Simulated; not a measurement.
# The F-CC-F chair bilayer (AA) between two gates, part 3 of 4

Wanted: Fermi level and gate voltage of the F-CC-F chair bilayer (AA) as it is charged.

Plane-wave DFT, PBE-D3(BJ), built-in PAW.

So far. Step 7 (Gated layer, added electrons -8×10¹³ per cm²): Against the uncharged case this takes -5.83 V.

## Step 8: Gated layer, added electrons 15×10¹³ per cm²

The input, input.yaml:

```yaml
crystal:
  lattice:
    - [2.5978510607, 0.0, 0.0]
    - [-1.2989255304, 2.2498050139, 0.0]
    - [0.0, 0.0, 48.1736008508]
  atoms:
    - { symbol: F, position: [0.6666666667, 0.3333333333, 0.4047860167] }
    - { symbol: C, position: [0.6666666667, 0.3333333333, 0.4332547376] }
    - { symbol: C, position: [0.3333333333, 0.6666666667, 0.4434710898] }
    - { symbol: F, position: [0.3333333333, 0.6666666667, 0.4719334672] }
    - { symbol: F, position: [0.6666666667, 0.3333333333, 0.5280665328] }
    - { symbol: C, position: [0.6666666667, 0.3333333333, 0.5565289102] }
    - { symbol: C, position: [0.3333333333, 0.6666666667, 0.5667452624] }
    - { symbol: F, position: [0.3333333333, 0.6666666667, 0.5952139833] }
  periodic: [true, true, false]
  symmetry: { detect: true }
total_charge: -0.08767
kpoints:
  mp_grid: { grid: [48, 48, 1] }
  band_path:
    path: [[0, 0, 0], [0.5, 0, 0], [0.33333333, 0.33333333, 0], [0, 0, 0]]
    npoints: 16
hamiltonian:
  xc: pbe
  dispersion: d3bj
scf:
  occupations: { method: fermi_dirac, width: 0.05 }
  convergence: { dr2_threshold: 1.0e-10 }
output:
  forces: true
  eigenvalues: true
  dos: { projected: true, e_range: [-3, 3], de: 0.01 }
  write_potential: true
  write_density: true
  volumetric_format: npy
  elf: true
external_charges:
  - { charge: 0, barrier: 10, axis: 3, height: 33.174, sigma: 0.25 }
  - { charge: 0.043835, axis: 3, height: 34.674, sigma: 0.5 }
  - { charge: 0, barrier: 10, axis: 3, height: 15.0, sigma: 0.25 }
  - { charge: 0.043835, axis: 3, height: 13.5, sigma: 0.5 }
```

Started as:

```
$ dft run input.yaml --threads 4 --pin off --max-ram 6144MiB --backend cpu --events-out ev --progress --plain --runs-dir out
```

Numbers of over 12 decimals in the logs are rounded to 6 here.

The log of the run:

```text
[...]
Crystal: 8 atoms, lattice volume = 281.558 Å³
Basis set: ecut = 420 eV, 5651 PW (Γ), exchange–correlation on 36×36×648 points (8 copies of the dense FFT grid, shifted against one another)
Bands: 31, of which v1, the nominal top of the filled ones, is band 22 counted from 1 (21 counted from 0)
Symmetry: 6 space group operations
k-points: 217 of 2304 (time reversal used)
[...]
--- Band table (eV; the first three rows and the last of 217) ---
  k-point 0: bands = [... 18 lower, -0.1145, -0.1145, -0.1082, -0.1082, 2.8945, 3.1423, 4.5539, 4.5786, ... 5 higher]
  k-point 1: bands = [... 18 lower, -0.1478, -0.1413, -0.1261, -0.1197, 2.9205, 3.1680, 4.5675, 4.5928, ... 5 higher]
  k-point 2: bands = [... 18 lower, -0.2441, -0.2369, -0.1602, -0.1531, 2.9950, 3.2416, 4.6081, 4.6350, ... 5 higher]
  k-point 216: bands = [... 18 lower, -3.6977, -3.6977, -3.2079, -3.1279, 8.7181, 8.7181, 8.9081, 8.9081, ... 5 higher]
[key lines of the parts left out:]
SCF converged after 12 iterations
Free energy (F): -4233.330988 eV
Fermi energy:    3.326915 eV
```

The job ended after 88 s (4 threads of Intel Xeon 6975P-C (Granite Rapids), shared host; peak memory 1.6 GiB).

Against the uncharged case this takes +9.43 V.

## Step 9: Gated layer, added electrons -15×10¹³ per cm²

Edit input.yaml of step 8 so:

```diff
@@ -16,3 +16,3 @@
   symmetry: { detect: true }
-total_charge: -0.08767
+total_charge: 0.08767
 kpoints:
@@ -38,4 +38,4 @@
   - { charge: 0, barrier: 10, axis: 3, height: 33.174, sigma: 0.25 }
-  - { charge: 0.043835, axis: 3, height: 34.674, sigma: 0.5 }
+  - { charge: -0.043835, axis: 3, height: 34.674, sigma: 0.5 }
   - { charge: 0, barrier: 10, axis: 3, height: 15.0, sigma: 0.25 }
-  - { charge: 0.043835, axis: 3, height: 13.5, sigma: 0.5 }
+  - { charge: -0.043835, axis: 3, height: 13.5, sigma: 0.5 }
```

The log of the run:

```text
[...]
Crystal: 8 atoms, lattice volume = 281.558 Å³
Basis set: ecut = 420 eV, 5651 PW (Γ), exchange–correlation on 36×36×648 points (8 copies of the dense FFT grid, shifted against one another)
Bands: 30, of which v1, the nominal top of the filled ones, is band 22 counted from 1 (21 counted from 0)
Symmetry: 6 space group operations
k-points: 217 of 2304 (time reversal used)
[...]
k-point 0: bands = [... 18 lower, -15.5674, -15.5674, -15.5619, -15.5619, -12.4366, -12.1589, -8.2120, -8.2120, ... 4 higher]
  k-point 1: bands = [... 18 lower, -15.5993, -15.5937, -15.5784, -15.5728, -12.4098, -12.1315, -8.2060, -8.2025, ... 4 higher]
  k-point 2: bands = [... 18 lower, -15.6915, -15.6854, -15.6106, -15.6045, -12.3327, -12.0531, -8.1896, -8.1863, ... 4 higher]
  k-point 216: bands = [... 18 lower, -18.9886, -18.9886, -18.5109, -18.4528, -6.6836, -6.6836, -6.4969, -6.4969, ... 4 higher]
[key lines of the parts left out:]
SCF converged after 10 iterations
Free energy (F): -4232.264056 eV
Fermi energy:    -15.665695 eV
```

Elapsed: 81 s, on 4 threads; peak memory 1.6 GiB.

Against the uncharged case this takes -9.56 V.

## Step 10: The series together

This step: plane-wave DFT, PBE-D3(BJ), built-in PAW; charging by gates.

The potential behind each gate is read from every run and counted from the uncharged case.

Voltage on the gate against the layer's Fermi level, from the uncharged case, mean of the two gates. The gate voltage by added electrons:

```csv
added electrons (10¹³ per cm²),gate voltage (V)
-15.0,-9.56
-8.0,-5.83
-3.0,-3.14
0.0,0
3.0,3.18
8.0,5.91
15.0,9.43
```

Charge step over voltage step between neighbouring densities. Total capacitance against added electrons:

```csv
added electrons (10¹³ per cm²),total capacitance (µF/cm²)
-11.50,3.01
-5.50,2.98
-1.50,1.53
1.50,1.51
5.50,2.94
11.50,3.19
```

By hand: 10¹³ electrons per cm² are 0.001 e/Å², which by Gauss's law end a field of 0.181 V/Å. At 15×10¹³ holes per cm², shared by two gates, the field towards a gate is 1.357 V/Å, which over the 6 Å from the outer atoms would drop 8.14 V; the run needs 9.56 V.

## Step 11: Relaxing the charged layer, added electrons -15×10¹³ per cm²

This step: plane-wave DFT, PBE-D3(BJ), built-in PAW.

The charge changes the bonds and the gates pull on the outer atoms, so the atoms are relaxed, with one height held.

input.yaml, the sections that differ from step 9:

```yaml
kpoints:
  mp_grid: { grid: [24, 24, 1] }
scf:
  occupations: { method: fermi_dirac, width: 0.05 }
  convergence: { dr2_threshold: 1.0e-09 }
relax:
  f_tol: 0.003
  max_steps: 50
  constraints: [{ site: 4, fix: z }]
output:
  write_potential: true
  write_density: true
  volumetric_format: npy
# crystal, total_charge, hamiltonian, external_charges: as in step 9
```

The log of the run:

```text
Engine: dft, x86_64-unknown-linux-gnu
Pseudopotentials: kind: paw
Pseudopotential: F, paw, valence charge 7, recommended cutoff 420 eV (normal), F.paw
Pseudopotential: C, paw, valence charge 4, recommended cutoff 420 eV (normal), C.paw
Functional definition: PBE
  parameter kappa = 0.804
  parameter beta = 0.066725
  exchange = pbe_x(kappa = kappa, mu = beta*pi^2/3)
  correlation = pbe_c(beta = beta)
Crystal: 8 atoms, lattice volume = 281.558 Å³
Basis set: ecut = 420 eV, 5651 PW (Γ), exchange–correlation on 36×36×648 points (8 copies of the dense FFT grid, shifted against one another)
Bands: 30, of which v1, the nominal top of the filled ones, is band 22 counted from 1 (21 counted from 0)
Symmetry: 6 space group operations
k-points: 61 of 576 (time reversal used)
Non-local potential: F, projectors of the file, l = 0: 2, l = 1: 2, l = 2: 1
Non-local potential: C, projectors of the file, l = 0: 2, l = 1: 2, l = 2: 1
PAW form: soft (Blöchl's): semilocal exchange-correlation on the pseudo side does not see the compensation charge
PAW one-centre angular grid: F, 110 points (default); XC on 64 Gauss nodes
PAW one-centre angular grid: C, 110 points (default); XC on 64 Gauss nodes
Initial density: superposition of atomic densities (neutral atoms: chi_scale 0, normalization atom, screened)
Initial wavefunctions: pseudopotential atomic-orbital guess
Functional: x = pbe(κ = 0.804, μ = 0.219515), c = pbe(β = 0.066725)
SCF iter   1: F=—  HF=-4233.690846 eV  |F-HF|=—  |Δ(HF+E_count)|=         —  Δρ=6.33e-2  dr2=5.21e0  ethr=3.10e-3  ⟨swp⟩=13.2  Hψ=16753  notcnv=0  defer=44
preconditioner: auto → LDOS  [metal: Δε(μ)=0.082 eV  Ē_g=18.941 eV  σ=0.050 eV  W_gap=0.37  n_scr=30 (ndim 8)  ℏωp=14.7 eV  f_vac=0.755  D(μ)=0.74/eV (n_scr^D=10)  β→1.0]
SCF iter   2: F=—  HF=-4232.997917 eV  |F-HF|=—  |Δ(HF+E_count)|=   6.93e-1  Δρ=3.89e-2  dr2=2.22e0  ethr=3.10e-3  ⟨swp⟩=4.9  Hψ=6038  notcnv=0  defer=174
SCF iter   3: F=—  HF=-4232.279180 eV  |F-HF|=—  |Δ(HF+E_count)|=   7.19e-1  Δρ=6.35e-3  dr2=5.67e-2  ethr=3.10e-3  ⟨swp⟩=3.1  Hψ=4951  notcnv=0  defer=174
SCF iter   4: F=—  HF=-4232.264039 eV  |F-HF|=—  |Δ(HF+E_count)|=   1.51e-2  Δρ=8.34e-4  dr2=1.60e-3  ethr=1.29e-4  ⟨swp⟩=3.3  Hψ=4618  notcnv=0  defer=176
SCF iter   5: F=—  HF=-4232.263577 eV  |F-HF|=—  |Δ(HF+E_count)|=   4.62e-4  Δρ=1.61e-4  dr2=6.42e-5  ethr=3.64e-6  ⟨swp⟩=3.8  Hψ=4603  notcnv=0  defer=176
SCF iter   6: F=—  HF=-4232.263851 eV  |F-HF|=—  |Δ(HF+E_count)|=   2.74e-4  Δρ=6.97e-5  dr2=8.37e-6  ethr=1.46e-7  ⟨swp⟩=3.4  Hψ=4385  notcnv=0  defer=176
SCF iter   7: F=—  HF=-4232.263857 eV  |F-HF|=—  |Δ(HF+E_count)|=   5.60e-6  Δρ=1.09e-5  dr2=2.42e-7  ethr=1.91e-8  ⟨swp⟩=3.6  Hψ=3998  notcnv=0  defer=176
[...]
relax step  15: F+E_penalty+E_count = -4232.29350739 eV  Δ(F+E_penalty+E_count) = -3.618e-3 eV  max|allowed force component| = 1.193e-2 eV/Å  Δτ_max = 0.1950 Å  (17 SCF iters, accepted)
Step failed. What follows is not a result of the run: it is the report of the last solve that finished, which converged after 17 SCF iterations.
Free energy (F): -4232.293507 eV
Harris-Foulkes:  -4232.293507 eV  (|F-HF|=6.35e-10)
Internal energy: -4232.287565 eV  (E = F + TS)
E sigma→0 (E₀):  -4232.290536 eV
Entropy (-TS):   -0.005942 eV (-0.743 meV/atom)
Fermi energy:    -14.159549 eV
--- Per-component energies (eV) ---
  E_band       = -1044.873057
  E_kinetic    = 1181.905031
  E_local      = -220680.662868  (includes V_loc(G=0)·N_el, less the net charge's constant)
  E_nonlocal   = 398.856932
  E_hartree    = 109449.675963
  E_xc         = -507.402516
  E_vxc        = -642.374530  (∫ρ·V_xc dr)
  E_paw        = -1197.236396  (= ΣΔE_a)
  E_vpaw       = -288.752910  (= ΣTr[D̂ρ^β])
  E_aug_tail   = 0.008256  (compensation charges beyond the density's cutoff)
  E_net_charge = -0.716463  (net-charge term, which sets the zero of the potential)
  E_vnet       = 717.726772  (what that term's constant and any electrons beyond the count give E_band)
  E_ewald      = 107123.275871
  E_disp       = -0.605106  (pairwise vdW)
  E_ext_elec   = -630.931870  (electrons and external charges)
  E_ext_ions   = 632.192203  (ions and external charges)
  E_ext_chg    = -0.646603  (external charges among themselves)
  E_smearing   = -0.005942  (= −TS)
  E_closure    = 0.000000  (closes the sum)
  Σ components = -4232.293507   (vs F -4232.293507, Δ=0.00e0)
--- Forces (eV/Å), atoms and charges each counted from 1 ---
  atom   1  F      0.00000000     0.00000000    -0.00049859
  atom   2  C     -0.00000000    -0.00000000    -0.00492810
  atom   3  C      0.00000000     0.00000000    -0.00075225
  atom   4  F      0.00000000    -0.00000000    -0.01193463
  atom   5  F      0.00000000     0.00000000     0.02545671
  atom   6  C     -0.00000000    -0.00000000    -0.00274215
  atom   7  C      0.00000000     0.00000000     0.00078069
  atom   8  F     -0.00000000     0.00000000    -0.00191101
  external charge   1     0.00000000     0.00000000     0.00000309
  external charge   2     0.00000000     0.00000000    -0.02974844
  external charge   3     0.00000000     0.00000000    -0.00344669
  external charge   4     0.00000000     0.00000000     0.02974945
  max |Σ_I F_I| component, the external charges' with the atoms': 2.81e-5 eV/Å
--- Band table (eV; the first three rows and the last of 61) ---
  k-point 0: bands = [... 18 lower, -14.0558, -14.0558, -14.0556, -14.0556, -10.8207, -10.7564, -6.8975, -6.7309, ... 4 higher]
  k-point 1: bands = [... 18 lower, -14.1830, -14.1827, -14.0999, -14.0996, -10.7164, -10.6503, -6.8654, -6.7087, ... 4 higher]
  k-point 2: bands = [... 18 lower, -14.5183, -14.5181, -14.2206, -14.2203, -10.4503, -10.3810, -6.8098, -6.6501, ... 4 higher]
  k-point 60: bands = [... 18 lower, -17.6145, -17.6144, -17.0424, -17.0418, -5.1898, -5.1832, -4.8238, -4.8196, ... 4 higher]
End of that report.
Error: external_charges[3], a sheet, lies 3.80 Å from atom 0 (F), within 0.96 Å plus six of its widths, and a PAW file's own terms there do not include the sheet; place the sheet farther away
```

Elapsed: 3.5 min, on 4 threads; peak memory 0.91 GiB.

The run ended with an error.

The program's message: “Error: external_charges[3], a sheet, lies 3.80 Å from atom 0 (F), within 0.96 Å plus six of its widths, and a PAW file's own terms there do not include the sheet; place the sheet farther away”

## Step 12: Relaxing the charged layer, added electrons 15×10¹³ per cm²

Edit input.yaml of step 11 so:

```diff
@@ -16,3 +16,3 @@
   symmetry: { detect: true }
-total_charge: 0.08767
+total_charge: -0.08767
 kpoints:
@@ -31,5 +31,5 @@
   - { charge: 0, barrier: 10, axis: 3, height: 33.174, sigma: 0.25 }
-  - { charge: -0.043835, axis: 3, height: 34.674, sigma: 0.5 }
+  - { charge: 0.043835, axis: 3, height: 34.674, sigma: 0.5 }
   - { charge: 0, barrier: 10, axis: 3, height: 15.0, sigma: 0.25 }
-  - { charge: -0.043835, axis: 3, height: 13.5, sigma: 0.5 }
+  - { charge: 0.043835, axis: 3, height: 13.5, sigma: 0.5 }
 output:
```

The log of the run:

```text
Engine: dft, x86_64-unknown-linux-gnu
Pseudopotentials: kind: paw
Pseudopotential: F, paw, valence charge 7, recommended cutoff 420 eV (normal), F.paw
Pseudopotential: C, paw, valence charge 4, recommended cutoff 420 eV (normal), C.paw
Functional definition: PBE
  parameter kappa = 0.804
  parameter beta = 0.066725
  exchange = pbe_x(kappa = kappa, mu = beta*pi^2/3)
  correlation = pbe_c(beta = beta)
Crystal: 8 atoms, lattice volume = 281.558 Å³
Basis set: ecut = 420 eV, 5651 PW (Γ), exchange–correlation on 36×36×648 points (8 copies of the dense FFT grid, shifted against one another)
Bands: 31, of which v1, the nominal top of the filled ones, is band 22 counted from 1 (21 counted from 0)
Symmetry: 6 space group operations
k-points: 61 of 576 (time reversal used)
Non-local potential: F, projectors of the file, l = 0: 2, l = 1: 2, l = 2: 1
Non-local potential: C, projectors of the file, l = 0: 2, l = 1: 2, l = 2: 1
PAW form: soft (Blöchl's): semilocal exchange-correlation on the pseudo side does not see the compensation charge
PAW one-centre angular grid: F, 110 points (default); XC on 64 Gauss nodes
PAW one-centre angular grid: C, 110 points (default); XC on 64 Gauss nodes
Initial density: superposition of atomic densities (neutral atoms: chi_scale 0, normalization atom, screened)
Initial wavefunctions: pseudopotential atomic-orbital guess
Functional: x = pbe(κ = 0.804, μ = 0.219515), c = pbe(β = 0.066725)
SCF iter   1: F=—  HF=-4234.923654 eV  |F-HF|=—  |Δ(HF+E_count)|=         —  Δρ=6.38e-2  dr2=5.46e0  ethr=3.10e-3  ⟨swp⟩=12.2  Hψ=15005  notcnv=0  defer=32
preconditioner: auto → LDOS  [insulator: Δε(μ)=0.180 eV  Ē_g=19.064 eV  σ=0.050 eV  W_gap=0.71  n_scr=30 (ndim 8)  ℏωp=14.7 eV  f_vac=0.750  D(μ)=0.23/eV (n_scr^D=4)  ε∞_Penn≈1.6  β→1.0]
SCF iter   2: F=—  HF=-4234.679484 eV  |F-HF|=—  |Δ(HF+E_count)|=   2.44e-1  Δρ=5.08e-2  dr2=4.78e0  ethr=3.10e-3  ⟨swp⟩=4.7  Hψ=5629  notcnv=0  defer=171
SCF iter   3: F=—  HF=-4233.487464 eV  |F-HF|=—  |Δ(HF+E_count)|=    1.19e0  Δρ=1.50e-2  dr2=6.01e-1  ethr=3.10e-3  ⟨swp⟩=4.1  Hψ=5437  notcnv=0  defer=171
SCF iter   4: F=—  HF=-4233.336450 eV  |F-HF|=—  |Δ(HF+E_count)|=   1.51e-1  Δρ=3.42e-3  dr2=2.62e-2  ethr=1.36e-3  ⟨swp⟩=3.0  Hψ=3944  notcnv=0  defer=173
SCF iter   5: F=—  HF=-4233.330780 eV  |F-HF|=—  |Δ(HF+E_count)|=   5.67e-3  Δρ=5.99e-4  dr2=1.17e-3  ethr=5.95e-5  ⟨swp⟩=3.7  Hψ=4620  notcnv=0  defer=171
SCF iter   6: F=—  HF=-4233.330719 eV  |F-HF|=—  |Δ(HF+E_count)|=   6.02e-5  Δρ=1.85e-4  dr2=8.25e-5  ethr=2.64e-6  ⟨swp⟩=3.3  Hψ=4388  notcnv=0  defer=171
SCF iter   7: F=—  HF=-4233.330997 eV  |F-HF|=—  |Δ(HF+E_count)|=   2.77e-4  Δρ=3.51e-5  dr2=6.03e-6  ethr=1.87e-7  ⟨swp⟩=3.0  Hψ=3921  notcnv=0  defer=171
[...]
relax step  14: F+E_penalty+E_count = -4233.35870694 eV  Δ(F+E_penalty+E_count) = -2.835e-3 eV  max|allowed force component| = 1.082e-2 eV/Å  Δτ_max = 0.1951 Å  (10 SCF iters, accepted)
Step failed. What follows is not a result of the run: it is the report of the last solve that finished, which converged after 10 SCF iterations.
Free energy (F): -4233.358707 eV
Harris-Foulkes:  -4233.358707 eV  (|F-HF|=1.52e-9)
Internal energy: -4233.355890 eV  (E = F + TS)
E sigma→0 (E₀):  -4233.357298 eV
Entropy (-TS):   -0.002817 eV (-0.352 meV/atom)
Fermi energy:    1.927232 eV
--- Per-component energies (eV) ---
  E_band       = -487.169349
  E_kinetic    = 1183.039053
  E_local      = -223205.343501  (includes V_loc(G=0)·N_el, less the net charge's constant)
  E_nonlocal   = 399.004288
  E_hartree    = 111078.123942
  E_xc         = -508.679511
  E_vxc        = -644.039446  (∫ρ·V_xc dr)
  E_paw        = -1197.409339  (= ΣΔE_a)
  E_vpaw       = -288.944755  (= ΣTr[D̂ρ^β])
  E_aug_tail   = 0.008273  (compensation charges beyond the density's cutoff)
  E_net_charge = -0.716463  (net-charge term, which sets the zero of the potential)
  E_vnet       = -720.592623  (what that term's constant and any electrons beyond the count give E_band)
  E_ewald      = 108018.607959
  E_disp       = -0.605588  (pairwise vdW)
  E_ext_elec   = 633.453803  (electrons and external charges)
  E_ext_ions   = -632.192203  (ions and external charges)
  E_ext_chg    = -0.646603  (external charges among themselves)
  E_smearing   = -0.002817  (= −TS)
  E_closure    = 0.000000  (closes the sum)
  Σ components = -4233.358707   (vs F -4233.358707, Δ=0.00e0)
--- Forces (eV/Å), atoms and charges each counted from 1 ---
  atom   1  F     -0.00000000     0.00000000    -0.00781194
  atom   2  C     -0.00000000    -0.00000000     0.00389137
  atom   3  C      0.00000000     0.00000000    -0.00337772
  atom   4  F     -0.00000000    -0.00000000    -0.00668978
  atom   5  F      0.00000000     0.00000000     0.02303720
  atom   6  C     -0.00000000    -0.00000000     0.00411992
  atom   7  C      0.00000000     0.00000000    -0.01082467
  atom   8  F     -0.00000000    -0.00000000     0.00304907
  external charge   1     0.00000000     0.00000000     0.00082621
  external charge   2     0.00000000     0.00000000    -0.02974030
  external charge   3     0.00000000     0.00000000    -0.00621950
  external charge   4     0.00000000     0.00000000     0.02973845
  max |Σ_I F_I| component, the external charges' with the atoms': 1.68e-6 eV/Å
--- Band table (eV; the first three rows and the last of 61) ---
  k-point 0: bands = [... 18 lower, -1.4987, -1.4987, -1.4580, -1.4580, 1.5888, 1.6437, 3.4044, 5.9149, ... 5 higher]
  k-point 1: bands = [... 18 lower, -1.6242, -1.5836, -1.5427, -1.5021, 1.6886, 1.7444, 3.4582, 5.9119, ... 5 higher]
  k-point 2: bands = [... 18 lower, -1.9556, -1.9153, -1.6634, -1.6228, 1.9451, 2.0020, 3.6155, 5.9319, ... 5 higher]
  k-point 60: bands = [... 18 lower, -4.9868, -4.9547, -4.4765, -4.4370, 7.0876, 7.1338, 7.4749, 7.5029, ... 5 higher]
End of that report.
Error: external_charges[3], a sheet, lies 3.92 Å from atom 0 (F), within 0.96 Å plus six of its widths, and a PAW file's own terms there do not include the sheet; place the sheet farther away
```

Wall time 2.8 min (4 threads); peak memory 0.9 GiB.

The run ended with an error before the relaxation met all its tests.

The program's message: “Error: external_charges[3], a sheet, lies 3.92 Å from atom 0 (F), within 0.96 Å plus six of its widths, and a PAW file's own terms there do not include the sheet; place the sheet farther away”

[end of part 3 of 4]

[Logs are printed without paths, hosts, clocks, repeated set-up lines and the standing remarks that a program may print on its own settings, such as how far it seeks lower states.]

[Hosts, paths, dates, database ids (printed as entryN), source tags and the programs' standing remarks are cut or masked in the printed files.]

[Maps of the electrostatic potential energy from the program leave out the sawtooth potential of an applied field or a dipole correction, so their vacuum need not be flat; planar profiles and work functions include it.]
